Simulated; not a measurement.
# Simulated STM of Pb(322)

Wanted: filled- and empty-state images of Pb(322).

Main program and level: unnamed code; plane-wave DFT, r2SCAN, built-in PAW, in the first sound run; inputs show where later runs differ.

**1. The starting structure**

The cell holds 15 atoms: 15 Pb. Its edges and angles: a = 3.500 Å, b = 14.432 Å, c = 25.404 Å, α = 90.0°, β = 90.0°, γ = 90.0°. Vacuum lies along c.

**2. Relaxing the slab**

The structure is relaxed first, because levels and dipoles at a surface follow the positions of the outer atoms.

input.yaml reads:

```yaml
crystal:
  lattice:
    - [3.50017857, 0.0, 0.0]
    - [0.0, 14.43160594, 0.0]
    - [0.0, 0.0, 25.4038594075]
  atoms:
    - { symbol: Pb, position: [0.5, 0.38235294, 0.3345948292] }
    - { symbol: Pb, position: [0.0, 0.17647059, 0.3582241393] }
    - { symbol: Pb, position: [0.5, 0.97058824, 0.3818534494] }
    - { symbol: Pb, position: [0.0, 0.76470588, 0.4054827596] }
    - { symbol: Pb, position: [0.5, 0.55882353, 0.4291120697] }
    - { symbol: Pb, position: [0.0, 0.35294118, 0.4527413798] }
    - { symbol: Pb, position: [0.5, 0.14705882, 0.4763706899] }
    - { symbol: Pb, position: [0.0, 0.94117647, 0.5] }
    - { symbol: Pb, position: [0.5, 0.73529412, 0.5236293101] }
    - { symbol: Pb, position: [0.0, 0.52941176, 0.5472586202] }
    - { symbol: Pb, position: [0.5, 0.32352941, 0.5708879303] }
    - { symbol: Pb, position: [0.0, 0.11764706, 0.5945172404] }
    - { symbol: Pb, position: [0.5, 0.91176471, 0.6181465506] }
    - { symbol: Pb, position: [0.0, 0.70588235, 0.6417758607] }
    - { symbol: Pb, position: [0.5, 0.5, 0.6654051708] }
kpoints:
  mp_grid: { grid: [8, 2, 1] }
hamiltonian:
  xc: r2scan
scf:
  occupations: { method: fermi_dirac, width: 0.1 }
  convergence: { dr2_threshold: 1.0e-08 }
efield:
  axis: 3
  dipole_correction: true
  ramp_position: 0.97
  ramp_width: 0.06
relax:
  f_tol: 0.015
  max_steps: 90
  constraints: [{ sites: [0, 1, 2, 3, 4] }]
output:
  write_potential: true
  write_density: true
  volumetric_format: npy
```

Command:

```
dft run input.yaml --threads 4 --pin off --max-ram 12288MiB --backend cpu --events-out ev --progress --plain --runs-dir out
```

Numbers of over 12 decimals in the logs are rounded to 6 here.

What it wrote:

```text
Engine: dft, x86_64-unknown-linux-gnu
Pseudopotentials: kind: paw
Pseudopotential: Pb, paw, valence charge 14, recommended cutoff 500 eV (meta_gga), Pb.paw
Functional definition: r2SCAN
  parameter k0 = 0.174
  parameter k1 = 0.065
  parameter a1 = 4.9479
  exchange = r2scan_x(k0 = k0, k1 = k1, a1 = a1)
  correlation = r2scan_c
Crystal: 15 atoms, lattice volume = 1283.230 Å³
Basis set: ecut = 500 eV, 32621 PW (Γ), exchange–correlation on 108×432×768 points (64 copies of the dense FFT grid, shifted against one another)
Bands: 126, of which v1, the nominal top of the filled ones, is band 105 counted from 1 (104 counted from 0)
Symmetry: 2 space group operations
k-points: 10 of 16
Non-local potential: Pb, projectors of the file, l = 0: 2, l = 1: 2, l = 2: 2, l = 3: 2
PAW form: soft (Blöchl's): semilocal exchange-correlation on the pseudo side does not see the compensation charge
PAW frozen core: Pb, regenerated for the run's functional (the file was generated under x = pbe(κ = 0.804, μ = 0.219515), c = pbe(β = 0.066725))
PAW one-centre angular grid: Pb, 590 points (default); XC on 160 Gauss nodes
Initial density: superposition of atomic densities (neutral atoms: chi_scale 0, normalization atom), corrected by the library's trained network
Initial wavefunctions: pseudopotential atomic-orbital guess
Functional: x = r2scan, c = r2scan; τ floored in thin density (d = 2e-4 eV/Å³)
SCF iter   1: F=—  HF=-178810.498703 eV  |F-HF|=—  |Δ(HF+E_count)|=         —  Δρ=4.10e-3  dr2=1.86e-1  dr2_τ=1.21e-2  ethr=1.77e-3  p=-0.000 e·Å  D=-2.24e-10 V/Å  ΔV_dip=0.00 eV  dr2_dipole=3.08e-13  V_vac-E_F(+/−)=3.78/3.78 eV  ⟨swp⟩=7.8  Hψ=5138  notcnv=0  defer=6
efield: sawtooth ramp at fractional position 0.9700 (set: `efield.ramp_position`, or a place that a band, a saddle search or an elastic batch's reference lends), width 0.0600; the density the first Hamiltonian is built on has a dipole p = -0.000 e·Å; the dipole correction subtracts the counter field D = -2.24e-10 V/Å, which shifts the + side's vacuum level by +0.00 eV against the − side's; the planar-averaged density in the ramp window peaks in size at 7.3e-6 e/Å³
preconditioner: auto → LDOS  [metal: Δε(μ)=0.072 eV  Ē_g=16.325 eV  σ=0.100 eV  W_gap=0.18  n_scr=174 (ndim 8)  ℏωp=15.0 eV  f_vac=0.583  D(μ)=8.91/eV (n_scr^D=36)  β→1.0]
SCF iter   2: F=—  HF=-178810.519137 eV  |F-HF|=—  |Δ(HF+E_count)|=   2.04e-2  Δρ=2.47e-3  dr2=6.82e-2  dr2_τ=1.53e-3  ethr=8.85e-5  p=0.000 e·Å  D=9.28e-7 V/Å  ΔV_dip=-0.00 eV  dr2_dipole=1.87e-9  V_vac-E_F(+/−)=3.80/3.80 eV  ⟨swp⟩=2.2  Hψ=2686  notcnv=0  defer=30
SCF iter   3: F=—  HF=-178810.496162 eV  |F-HF|=—  |Δ(HF+E_count)|=   2.30e-2  Δρ=3.34e-4  dr2=2.73e-3  dr2_τ=3.77e-5  ethr=3.25e-5  p=-0.000 e·Å  D=-6.26e-7 V/Å  ΔV_dip=0.00 eV  dr2_dipole=1.34e-8  V_vac-E_F(+/−)=3.82/3.82 eV  ⟨swp⟩=2.0  Hψ=2386  notcnv=0  defer=30
SCF iter   4: F=—  HF=-178810.498524 eV  |F-HF|=—  |Δ(HF+E_count)|=   2.36e-3  Δρ=9.17e-5  dr2=1.82e-4  dr2_τ=8.04e-6  ethr=1.30e-6  p=0.000 e·Å  D=2.70e-7 V/Å  ΔV_dip=-0.00 eV  dr2_dipole=9.02e-9  V_vac-E_F(+/−)=3.84/3.84 eV  ⟨swp⟩=2.6  Hψ=2555  notcnv=0  defer=30
SCF iter   5: F=—  HF=-178810.498600 eV  |F-HF|=—  |Δ(HF+E_count)|=   7.55e-5  Δρ=3.94e-5  dr2=4.20e-5  dr2_τ=1.46e-6  ethr=8.68e-8  p=0.000 e·Å  D=3.20e-7 V/Å  ΔV_dip=-0.00 eV  dr2_dipole=1.87e-9  V_vac-E_F(+/−)=3.84/3.84 eV  ⟨swp⟩=2.0  Hψ=2288  notcnv=0  defer=30
SCF iter   6: F=—  HF=-178810.498618 eV  |F-HF|=—  |Δ(HF+E_count)|=   1.86e-5  Δρ=1.18e-5  dr2=4.23e-6  dr2_τ=1.61e-7  ethr=2.00e-8  p=0.000 e·Å  D=3.68e-8 V/Å  ΔV_dip=-0.00 eV  dr2_dipole=2.43e-10  V_vac-E_F(+/−)=3.84/3.84 eV  ⟨swp⟩=2.0  Hψ=2270  notcnv=0  defer=30
SCF iter   7: F=—  HF=-178810.498702 eV  |F-HF|=—  |Δ(HF+E_count)|=   8.32e-5  Δρ=3.03e-6  dr2=4.28e-7  dr2_τ=5.26e-9  ethr=2.01e-9  p=0.000 e·Å  D=8.93e-8 V/Å  ΔV_dip=-0.00 eV  dr2_dipole=1.81e-11  V_vac-E_F(+/−)=3.84/3.84 eV  ⟨swp⟩=2.0  Hψ=2290  notcnv=0  defer=30
SCF iter   8: F=—  HF=-178810.498702 eV  |F-HF|=—  |Δ(HF+E_count)|=   2.15e-7  Δρ=1.19e-6  dr2=3.95e-8  dr2_τ=1.26e-9  ethr=2.04e-10  p=-0.000 e·Å  D=-1.80e-8 V/Å  ΔV_dip=0.00 eV  dr2_dipole=5.38e-14  V_vac-E_F(+/−)=3.84/3.84 eV  ⟨swp⟩=2.8  Hψ=2572  notcnv=0  defer=30
SCF iter   9: F=-178810.498702 eV  HF=-178810.498702 eV  |F-HF|=2.44e-9  |Δ(HF+E_count)|=   3.32e-9  Δρ=3.47e-7  dr2=2.36e-9  dr2_τ=1.13e-10  ethr=4.76e-12  p=0.000 e·Å  D=9.47e-10 V/Å  ΔV_dip=-0.00 eV  dr2_dipole=6.76e-14  V_vac-E_F(+/−)=3.84/3.84 eV  ⟨swp⟩=10.3  Hψ=9230  notcnv=0
SCF 1 converged in 9 iterations: F = -178810.498702 eV  dr2 = 2.36e-9
  greatest PAW one-centre occupation: 0.977 electrons in one spin orbital (limit 2), on the Pb atom at site 0 (counted from 0), in its partial waves of l = 2
relax step   1: F+E_penalty+E_count = -178810.49870185 eV  Δ(F+E_penalty+E_count) = +0.000e0 eV  max|allowed force component| = 3.395e-1 eV/Å  Δτ_max = 0.0000 Å  (9 SCF iters, accepted)
Initial density: handed on by an earlier stage of this run
Initial wavefunctions: those handed on with the density
iter 1 solved again at ethr=1.70e-4 eV; its pass at ethr=3.10e-3 eV (dr2=3.58e-1 eV) is discarded
SCF iter   1: F=—  HF=-178808.981550 eV  |F-HF|=—  |Δ(HF+E_count)|=         —  Δρ=2.14e-3  dr2=3.64e-1  dr2_τ=1.90e0  ethr=1.70e-4  p=0.000 e·Å  D=2.98e-9 V/Å  ΔV_dip=-0.00 eV  dr2_dipole=1.21e-1  V_vac-E_F(+/−)=3.80/3.80 eV  ⟨swp⟩=1.1  Hψ=4735  notcnv=0  defer=17
efield: sawtooth ramp at fractional position 0.9700 (set: `efield.ramp_position`, or a place that a band, a saddle search or an elastic batch's reference lends), width 0.0600; the density the first Hamiltonian is built on has a dipole p = 0.000 e·Å; the dipole correction subtracts the counter field D = 2.98e-9 V/Å, which shifts the + side's vacuum level by -0.00 eV against the − side's; the planar-averaged density in the ramp window peaks in size at 4.0e-8 e/Å³
preconditioner: auto → LDOS  [metal: Δε(μ)=0.070 eV  Ē_g=16.278 eV  σ=0.100 eV  W_gap=0.17  n_scr=174 (ndim 8)  ℏωp=15.0 eV  f_vac=0.588  D(μ)=8.97/eV (n_scr^D=36)  β→1.0]
SCF iter   2: F=—  HF=-178810.650805 eV  |F-HF|=—  |Δ(HF+E_count)|=    1.67e0  Δρ=3.13e-3  dr2=4.49e-1  dr2_τ=4.38e-3  ethr=1.70e-4  p=0.037 e·Å  D=5.26e-3 V/Å  ΔV_dip=-0.13 eV  dr2_dipole=1.11e-1  V_vac-E_F(+/−)=3.73/3.86 eV  ⟨swp⟩=3.0  Hψ=2889  notcnv=0  defer=17
SCF iter   3: F=—  HF=-178810.603348 eV  |F-HF|=—  |Δ(HF+E_count)|=   4.75e-2  Δρ=1.73e-3  dr2=1.51e-1  dr2_τ=2.13e-4  ethr=1.70e-4  p=0.023 e·Å  D=3.27e-3 V/Å  ΔV_dip=-0.08 eV  dr2_dipole=4.32e-2  V_vac-E_F(+/−)=3.77/3.86 eV  ⟨swp⟩=1.5  Hψ=1259  notcnv=0  defer=17
[...]
SCF iter   5: F=—  HF=-178810.614707 eV  |F-HF|=—  |Δ(HF+E_count)|=   9.04e-6  Δρ=7.60e-6  dr2=1.17e-6  dr2_τ=4.56e-8  ethr=4.41e-8  p=-0.002 e·Å  D=-3.32e-4 V/Å  ΔV_dip=0.01 eV  dr2_dipole=8.11e-8  V_vac-E_F(+/−)=3.83/3.83 eV  ⟨swp⟩=2.1  Hψ=2287  notcnv=0  defer=25
SCF iter   6: F=—  HF=-178810.614797 eV  |F-HF|=—  |Δ(HF+E_count)|=   8.94e-5  Δρ=3.45e-6  dr2=2.91e-7  dr2_τ=1.02e-8  ethr=5.57e-10  p=-0.002 e·Å  D=-3.34e-4 V/Å  ΔV_dip=0.01 eV  dr2_dipole=3.64e-9  V_vac-E_F(+/−)=3.83/3.83 eV  ⟨swp⟩=2.7  Hψ=2394  notcnv=0  defer=25
SCF iter   7: F=—  HF=-178810.614797 eV  |F-HF|=—  |Δ(HF+E_count)|=   1.55e-8  Δρ=1.78e-6  dr2=6.89e-8  dr2_τ=3.39e-10  ethr=1.38e-10  p=-0.002 e·Å  D=-3.33e-4 V/Å  ΔV_dip=0.01 eV  dr2_dipole=1.29e-9  V_vac-E_F(+/−)=3.83/3.83 eV  ⟨swp⟩=2.0  Hψ=2267  notcnv=0  defer=25
SCF iter   8: F=-178810.614797 eV  HF=-178810.614797 eV  |F-HF|=1.16e-10  |Δ(HF+E_count)|=   9.34e-9  Δρ=2.51e-7  dr2=1.68e-9  dr2_τ=3.54e-11  ethr=4.76e-12  p=-0.002 e·Å  D=-3.34e-4 V/Å  ΔV_dip=0.01 eV  dr2_dipole=1.51e-10  V_vac-E_F(+/−)=3.83/3.83 eV  ⟨swp⟩=8.3  Hψ=9453  notcnv=0
SCF 7 converged in 8 iterations: F = -178810.614797 eV  dr2 = 1.68e-9
relax step   7: F+E_penalty+E_count = -178810.61479670 eV  Δ(F+E_penalty+E_count) = -1.739e-4 eV  max|allowed force component| = 3.257e-3 eV/Å  Δτ_max = 0.0188 Å  (8 SCF iters, accepted)
NSCF: frozen V_eff on 10 k-points
the band table was solved once a step of the walk had ended and its energy, with any forces and stress, was formed, with the checks that follow a solve (5900 applications of the Hamiltonian). They found nothing against the state; the energy, forces and stress were not computed again (output.eigenvalues in the input reference)
iter 1 solved again at ethr=1.00e-12 eV; its pass at ethr=3.10e-3 eV (dr2=1.67e-9 eV) is discarded
SCF iter   1: F=—  HF=-178810.614797 eV  |F-HF|=—  |Δ(HF+E_count)|=         —  Δρ=2.51e-7  dr2=1.68e-9  dr2_τ=3.54e-11  ethr=1.00e-12  p=-0.002 e·Å  D=-3.34e-4 V/Å  ΔV_dip=0.01 eV  dr2_dipole=1.51e-10  V_vac-E_F(+/−)=3.83/3.83 eV  ⟨swp⟩=2.0  Hψ=5426  notcnv=0
efield: sawtooth ramp at fractional position 0.9700 (kept from the solve that this one continues, or follows in the run), width 0.0600; the density the first Hamiltonian is built on has a dipole p = -0.002 e·Å; the dipole correction subtracts the counter field D = -3.34e-4 V/Å, which shifts the + side's vacuum level by +0.01 eV against the − side's; the planar-averaged density in the ramp window peaks in size at 3.6e-8 e/Å³
preconditioner: auto → LDOS  [metal: Δε(μ)=0.005 eV  Ē_g=16.272 eV  σ=0.100 eV  W_gap=0.01  n_scr=174 (ndim 8)  ℏωp=15.0 eV  f_vac=0.589  D(μ)=9.18/eV (n_scr^D=36)  β→1.0]
SCF iter   2: F=-178810.614797 eV  HF=-178810.614797 eV  |F-HF|=0.00e0  |Δ(HF+E_count)|=   1.02e-9  Δρ=1.50e-7  dr2=4.44e-10  dr2_τ=2.06e-11  ethr=1.00e-12  p=-0.002 e·Å  D=-3.33e-4 V/Å  ΔV_dip=0.01 eV  dr2_dipole=2.58e-12  V_vac-E_F(+/−)=3.83/3.83 eV  ⟨swp⟩=8.7  Hψ=7997  notcnv=0
SCF 8 converged in 2 iterations: F = -178810.614797 eV  dr2 = 4.44e-10
NSCF: frozen V_eff on 10 k-points
the band table was solved once a step of the walk had ended and its energy, with any forces and stress, was formed, with the checks that follow a solve (5384 applications of the Hamiltonian). They found nothing against the state; the energy, forces and stress were not computed again (output.eigenvalues in the input reference)
WARN: The output density's exchange-correlation potential varies sharply where the density is thin. Do not read a vacuum level from v_tot or v_xc, or from such a field of the output density. On a cell that repeats whose density bears no net charge and no dipole along the vacuum's axis use v_es (v_loc + v_h of the components); under efield.dipole_correction with no amplitude use v_es + v_field, which holds any externa [...]
SCF converged after 2 iterations
Free energy (F): -178810.614797 eV
Harris-Foulkes:  -178810.614797 eV  (|F-HF|=0.00e0)
Internal energy: -178810.317686 eV  (E = F + TS)
E sigma→0 (E₀):  -178810.466241 eV
Entropy (-TS):   -0.297111 eV (-19.807 meV/atom)
Fermi energy:    1.393924 eV
Dipole field:    D = -0.000332 V/Å  (p = -0.002357 e·Å, saw-weighted, corrected)
Work function:   Φ+ = 3.8336 eV   Φ− = 3.8252 eV
Levels:          The Fermi level and band energies are counted from a zero that moves with the ramp; work functions are not
--- Per-component energies (eV) ---
  E_band       = -2666.459395
  E_kinetic    = 4321.691531
  E_local      = -157835.683833  (includes V_loc(G=0)·N_el)
  E_nonlocal   = 5255.128971
  E_hartree    = 76378.370596
  E_xc         = -3113.925652
  E_vxc        = -2169.122784  (∫ρ·V_xc dr)
  E_paw        = -156509.550717  (= ΣΔE_a)
  E_vpaw       = -5158.185633  (= ΣTr[D̂ρ^β])
  E_aug_tail   = 0.000287  (compensation charges beyond the density's cutoff)
  E_vtau       = 162.976347  (kinetic-family band-sum trace: ∫τ·v_τ [+ j·A + Jᵃ·Aᵃ] dr)
  E_efield     = 0.000000  (sawtooth field / dipole correction)
  E_vefield    = -0.004176  (∫n·V_field dr)
  E_ewald      = 52679.168595
  E_core_change = 14.482536  (= ΣΔE_core)
  E_smearing   = -0.297111  (= −TS)
  E_closure    = 0.000000  (closes the sum)
  Σ components = -178810.614797   (vs F -178810.614797, Δ=0.00e0)
--- Forces (eV/Å), atoms counted from 1 ---
  atom   1  Pb     0.00000000    -0.14920502     0.20785839
  atom   2  Pb    -0.00000000     0.22528619    -0.13999628
  atom   3  Pb     0.00000000     0.08897021     0.03732649
  atom   4  Pb     0.00000000    -0.03632216     0.09989083
  atom   5  Pb    -0.00000000    -0.12356866    -0.20617182
  atom   6  Pb     0.00000000    -0.00020236     0.00051071
  atom   7  Pb    -0.00000000     0.00011582    -0.00018843
  atom   8  Pb    -0.00000000    -0.00253188    -0.00074739
  atom   9  Pb     0.00000000     0.00290619     0.00079497
  atom  10  Pb    -0.00000000    -0.00042107    -0.00107013
  atom  11  Pb    -0.00000000    -0.00291090    -0.00142820
  atom  12  Pb     0.00000000    -0.00201178     0.00136721
  atom  13  Pb     0.00000000    -0.00216515     0.00326112
  atom  14  Pb    -0.00000000     0.00316299    -0.00029553
  atom  15  Pb    -0.00000000    -0.00110755    -0.00111278
  max |Σ_I F_I| component: 5.14e-6 eV/Å
--- Band table (eV; the first three rows and the last of 10) ---
  k-point 0: bands = [... 101 lower, 1.2895, 1.7205, 2.0722, 2.8691, 2.9260, 3.2176, 3.3053, 3.8998, ... 17 higher]
  k-point 1: bands = [... 101 lower, 1.3936, 1.6010, 1.8426, 1.8942, 2.1612, 2.4439, 3.4786, 3.5558, ... 17 higher]
  k-point 2: bands = [... 101 lower, 1.3986, 1.5734, 1.7762, 2.2556, 2.9117, 2.9647, 3.0478, 3.1961, ... 17 higher]
  k-point 9: bands = [... 101 lower, -0.3874, -0.3049, -0.2265, 0.1435, 0.5288, 0.8005, 1.9201, 1.9306, ... 17 higher]
--- Relaxed structure (7 steps of the walk, 6 accepted, 0 SCFs on fresh bases) ---
  F+E_penalty+E_count = -178810.61479670 eV   max|allowed force component| = 3.257e-3 eV/Å
  atoms:
    - { symbol: Pb, position: [0.5, 0.38235294, 0.334595] }
    - { symbol: Pb, position: [0.0, 0.17647059, 0.358224] }
    - { symbol: Pb, position: [0.5, 0.970588, 0.381853] }
    - { symbol: Pb, position: [0.0, 0.76470588, 0.405483] }
    - { symbol: Pb, position: [0.5, 0.55882353, 0.429112] }
    - { symbol: Pb, position: [-4.423748763166452e-18, 0.351418, 0.447251] }
    - { symbol: Pb, position: [0.5, 0.143864, 0.473149] }
    - { symbol: Pb, position: [-3.466459736244539e-18, 0.935965, 0.495698] }
    - { symbol: Pb, position: [0.5, 0.729503, 0.522139] }
    - { symbol: Pb, position: [0, 0.521937, 0.547337] }
    - { symbol: Pb, position: [0.5, 0.321379, 0.572317] }
    - { symbol: Pb, position: [-5.632706601501286e-18, 0.109056, 0.587527] }
    - { symbol: Pb, position: [0.5, 0.901727, 0.608154] }
    - { symbol: Pb, position: [-5.955697904213175e-19, 0.686277, 0.641037] }
    - { symbol: Pb, position: [0.5, 0.494673, 0.660789] }
```

Wall time 12 min (4 threads of Intel Xeon Platinum 8488C (Sapphire Rapids), shared host); peak memory 6.2 GiB; 46 min of CPU time.

Relaxation path:

```csv
step,energy less that of the first step (eV),largest force component (eV/Å)
1,0.0000,0.3395
2,-0.0884,0.1621
3,-0.1104,0.0778
4,-0.1102,0.0688
5,-0.1155,0.0112
6,-0.1159,0.0110
7,-0.1161,0.0033
```

Relaxation step 4 was tried and not accepted.

Forces are held to the 2 operations that the run works with; a distortion that breaks them can't arise in this run.

The atoms that moved most (Å):

```csv
atom,dx,dy,dz,length
Pb13,0.000,-0.145,-0.254,0.292
Pb14,0.000,-0.283,-0.019,0.284
Pb12,0.000,-0.124,-0.178,0.217
Pb6,0.000,-0.022,-0.139,0.141
Pb15,0.000,-0.077,-0.117,0.140
Pb8,0.000,-0.075,-0.109,0.133
Pb10,0.000,-0.108,0.002,0.108
Pb7,0.000,-0.046,-0.082,0.094
```

This step gave:

```yaml
energy_at_zero_smearing: -178810.4662 eV
work_function_upper_face: 3.834 eV
dipole_along_the_normal: -0.002357 e·Å
```

The relaxation took 7 steps and lowered the energy by 0.12 eV; the largest force on the free atoms ends at 0.0033 eV/Å.

The work function of the upper face is 3.83 eV.

[end of part 1 of 3]

[Logs are printed without paths, hosts, clocks, repeated set-up lines and the standing remarks that a program may print on its own settings, such as how far it seeks lower states.]

[Hosts, paths, dates, database ids (printed as entryN), source tags and the programs' standing remarks are cut or masked in the printed files.]
